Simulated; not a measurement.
# A ladder of settings on twisted Zr2CO2 MXene alternating trilayer, 21.79° (105 atoms), part 3 of 3

Aim: see how far forces, energy and gap of twisted Zr2CO2 MXene alternating trilayer, 21.79° (105 atoms) move when the settings change, and what each change costs. A setting counts as converged where the r.m.s. difference of forces stays under 1 % of the r.m.s. force.

Kohn-Sham DFT, PBE+D3(BJ), PAW (set soft_2), plane waves.

The cell: 21 C, 42 Zr and 42 O. Beside vacuum, support functions can miss their usual error bounds without a warning.

So far. Step 6 (Cutoff 200 eV): Forces differ from the reference by 117 meV/Å r.m.s., 36 % of their size, far over a tolerance of 1 %; the energy by +3194 meV/atom and the gap by -0.089 eV. The setting is coarser than the default on purpose. Step 7 (Γ point alone): Forces differ from the reference by 79 meV/Å r.m.s., 24 % of their size, far over a tolerance of 1 %; the energy by -0.21 meV/atom and the gap by +0.52 eV. The setting is coarser than the default on purpose.

## Step 9: The reference in detail (continued)

ELF in the ca plane at fractional y = 0.041, with atoms of Zr and O and C within 0.2 Å of it. It is the smooth field of the valence electrons, not physical close to the nuclei.

Values, 13 rows by 16 columns, each cell a mean:
```
0.10 0.31 0.73 0.47 0.14 0.14 0.02 0.13 0.65 0.39 0.32 0.40 0.76 0.23 0.09 0.09
0.46 0.12 0.34 0.31 0.28 0.21 0.02 0.04 0.18 0.62 0.70 0.25 0.27 0.06 0.51 0.34
0.71 0.16 0.28 0.52 0.47 0.08 0.01 0.04 0.35 0.61 0.59 0.37 0.03 0.05 0.68 0.57
0.45 0.27 0.69 0.36 0.19 0.05 0.06 0.33 0.23 0.68 0.61 0.20 0.05 0.02 0.40 0.35
0.08 0.24 0.74 0.44 0.28 0.27 0.23 0.77 0.43 0.27 0.38 0.69 0.16 0.02 0.05 0.10
0.28 0.18 0.48 0.26 0.28 0.29 0.28 0.79 0.54 0.19 0.41 0.74 0.22 0.03 0.35 0.24
0.73 0.19 0.17 0.58 0.55 0.08 0.14 0.55 0.25 0.35 0.35 0.38 0.22 0.09 0.73 0.63
0.76 0.23 0.23 0.62 0.59 0.05 0.02 0.10 0.53 0.38 0.44 0.33 0.70 0.17 0.72 0.67
0.38 0.40 0.22 0.19 0.42 0.48 0.07 0.22 0.54 0.26 0.20 0.27 0.68 0.18 0.30 0.40
0.55 0.56 0.19 0.21 0.66 0.71 0.17 0.67 0.27 0.23 0.27 0.54 0.22 0.07 0.06 0.61
0.47 0.66 0.28 0.23 0.70 0.69 0.15 0.66 0.30 0.45 0.38 0.47 0.10 0.02 0.04 0.60
0.09 0.33 0.71 0.45 0.30 0.30 0.04 0.18 0.42 0.35 0.35 0.27 0.61 0.16 0.04 0.13
0.08 0.56 0.59 0.67 0.11 0.03 0.01 0.21 0.75 0.42 0.17 0.54 0.79 0.32 0.03 0.12
```
Columns run along c (16.0 Å, from fractional 0.19 to 0.70 of the cell), rows up along a (8.8 Å). Atoms in or near the plane, at fractional coordinates: Zr at (0.22, 0.24), O at (0.34, 0.24), C at (0.50, 0.80), Zr at (0.69, 0.24).

Mean Löwdin charges: C -0.90, O -0.63, Zr +1.16 e (they miss 0.40 % of the electrons, so they add up to more than the cell's charge). The largest share in the top eV of filled states is C p (48 % of the projected weight), and in the lowest eV of empty states Zr d (76 % of the projected weight). The potential stands 5.63 eV above the highest filled level over the upper face and 5.62 eV under the lower one, a reading of the ionisation potential at this level.

## Step 10: Local order

Bonds and neighbours are counted at the geometry of the runs.

Normalised to the volume that the atoms fill. Pair distribution functions g(r), in bins of 0.2 Å:

```csv
r (Å),total,O-O,O-Zr,O-C,Zr-Zr,Zr-C,C-C
2.00,0.07,0.00,0.23,0.00,0.00,0.00,0.00
2.20,2.81,0.00,8.75,0.00,0.00,0.00,0.00
2.40,2.36,0.00,0.00,0.00,0.00,14.75,0.00
2.60,0.00,0.00,0.00,0.00,0.00,0.00,0.00
2.80,0.03,0.16,0.00,0.00,0.00,0.00,0.00
3.00,1.50,0.29,0.00,9.08,0.00,0.00,0.00
3.20,0.79,2.00,0.00,0.00,1.86,0.00,4.33
3.40,2.91,6.39,0.00,0.00,9.20,0.00,10.50
3.60,0.33,0.05,1.00,0.00,0.00,0.00,0.00
3.80,0.13,0.44,0.20,0.00,0.00,0.00,0.00
4.00,1.77,0.28,2.95,0.00,0.00,4.92,0.00
4.20,0.14,0.40,0.23,0.00,0.00,0.00,0.00
4.40,0.74,0.07,0.25,4.04,0.00,0.00,0.00
4.60,0.28,0.21,0.34,0.03,0.80,0.00,0.00
4.80,0.31,0.39,0.14,0.00,1.27,0.00,0.00
5.00,1.54,1.88,3.72,0.00,0.31,0.00,0.00
5.20,2.09,0.26,3.19,0.40,0.10,5.92,0.00
5.40,0.21,0.13,0.29,0.31,0.29,0.00,0.00
5.60,1.03,0.17,0.08,5.77,0.29,0.00,0.08
5.80,1.64,2.86,0.36,0.40,5.03,0.00,4.88
6.00,0.37,1.30,0.16,0.43,0.23,0.05,0.00
6.20,0.23,0.08,0.17,0.34,0.25,0.39,0.00
6.40,0.25,0.21,0.19,0.46,0.17,0.35,0.00
6.60,1.00,2.05,0.34,0.19,2.00,0.42,3.71
6.80,1.16,1.96,2.15,0.55,0.14,0.30,0.00
7.00,1.35,0.24,2.02,0.23,0.30,3.62,0.00
7.20,0.72,0.01,0.32,3.47,0.02,0.37,0.00
7.40,0.50,0.26,0.28,0.26,1.73,0.27,0.14
```

Bonds by pair of elements; cutoffs follow the first minimum of g(r), held within bounds set by covalent radii, and pairs that aren't listed don't count as bonded:

```csv
pair A-B,cutoff (Å),bonds,mean length (Å),spread (Å),shortest (Å),B about A,A about B
O-Zr,2.82,126,2.13,0.014,2.09,3,3
Zr-C,2.81,126,2.35,0.015,2.32,3,6
```

How many atoms have how many bonded neighbours:

```csv
element,mean,3,6
C,6,0,21
O,3,42,0
Zr,6,0,42
```

First main peaks of g(r), for some of the pairs, lie near 3.32 Å (O-O), 2.13 Å (O-Zr), 2.99 Å (O-C), 3.32 Å (Zr-Zr), 2.35 Å (Zr-C) and 3.31 Å (C-C). By these cutoffs all C atoms have 6, all O atoms have 3 and all Zr atoms have 6 bonded neighbours.

A closer look about Zr57, which bears the longest force: 16 atoms, nearest first, numbered in the order of the input, with positions taken from that point.

```csv
atom,x,y,z,distance (Å),bonds,Löwdin charge (e),Fx,Fy,Fz (eV/Å)
Zr57,0.00,0.00,0.00,0.00,6,1.15,0.52,-0.28,0.99
O49,-1.83,0.36,0.94,2.09,3,-0.63,-0.22,-0.19,-0.21
O64,1.27,1.41,0.94,2.12,3,-0.63,-0.01,0.18,-0.24
O59,0.66,-1.81,0.95,2.15,3,-0.64,-0.14,-0.03,-0.47
C61,-0.60,1.79,-1.36,2.32,6,-0.90,-0.07,0.00,-0.10
C56,-1.24,-1.47,-1.36,2.35,6,-0.90,0.17,0.08,0.00
C66,1.91,-0.37,-1.37,2.37,6,-0.90,-0.06,-0.15,0.02
Zr47,-2.48,2.15,0.00,3.29,6,1.15,-0.16,0.19,0.96
Zr62,0.66,3.22,0.02,3.29,6,1.16,-0.16,0.16,0.78
Zr42,-3.10,-1.10,0.02,3.29,6,1.16,-0.15,-0.07,0.68
Zr37,-0.61,-3.25,0.01,3.31,6,1.16,0.24,-0.18,0.88
Zr48,-1.85,0.36,-2.72,3.31,6,1.15,-0.29,-0.24,-0.87
Zr63,1.27,1.43,-2.72,3.33,6,1.15,0.11,-0.02,-0.84
Zr67,3.16,1.05,-0.01,3.33,6,1.15,-0.13,0.16,0.98
Zr52,2.53,-2.18,-0.01,3.34,6,1.16,-0.04,-0.03,0.95
Zr58,0.64,-1.82,-2.74,3.35,6,1.16,0.33,0.09,-0.66
```

The column of bonds counts only the pairs O-Zr within 2.82 Å, Zr-C within 2.81 Å; other neighbours, such as metal atoms beside each other in a compound, aren't counted, and periodic images can show an atom twice.

## Step 11: What came out

| Quantity | Value |
| --- | --- |
| free energy per atom | -1952.1663 eV/atom |
| r.m.s. force component | 0.3237 eV/Å |
| gap (highest filled to lowest empty level) | 1.012 eV |
| potential in mid-vacuum, over the Fermi level | 5.12 eV |
| wall time of the 6 DFT runs | 48 min |

**Reading.** No finished run tests a higher cutoff or a denser k-mesh on its own, so convergence there is open. Of the numerical variants, support functions low (0.34 %) stays within 1 % of the reference; cutoff 300 eV (9.0 %), Γ point alone (24 %) and cutoff 200 eV (36 %) lie over 1 %. The change to functional revPBE+D3(BJ) moves the forces by 48 meV/Å r.m.s. (15 %). Differences between support functions and plane waves include what basis error the plane-wave run still has.

Between filled and empty levels lie 1.01 eV (on the run's k-points); a semilocal functional tends to put such gaps too low. The potential stands 5.63 eV above the highest filled level over the upper face and 5.62 eV under the lower one, a reading of the ionisation potential at this level. With the cutoffs above, all C atoms have 6, all O atoms have 3 and all Zr atoms have 6 bonded neighbours.

Caveats: The geometry was built by rule, was displaced at random and isn't relaxed at this level: its force components are 0.32 eV/Å r.m.s.

Wall times in the study that this comes from, which may hold more runs than are used here (Zr2CO2, 105 atoms), all on 4 threads of Arm Neoverse V1, shared host:

| run | level | k-mesh | cutoff | wall time |
| --- | --- | --- | --- | --- |
| SCF and DOS | PBE+D3(BJ) | 3×3×1 | 420 eV | 13 min |
| SCF and DOS (altered settings) | PBE+D3(BJ) | 3×3×1 | 300 eV | 7.5 min |
| SCF | PBE+D3(BJ), low-accuracy support functions | 3×3×1 | 420 eV | 8.6 min |
| SCF and DOS | revPBE+D3(BJ) | 3×3×1 | 420 eV | 12 min |
| SCF and DOS (altered settings) | PBE+D3(BJ) | 3×3×1 | 200 eV | 5.9 min |
| SCF and DOS (altered settings) | PBE+D3(BJ) | 1×1×1 | 420 eV | 62 s |

[Logs are printed without paths, hosts, clocks, repeated set-up lines and the standing remarks that a program may print on its own settings, such as how far it seeks lower states.]

[Hosts, paths, dates, database ids (printed as entryN), source tags and the programs' standing remarks are cut or masked in the printed files.]
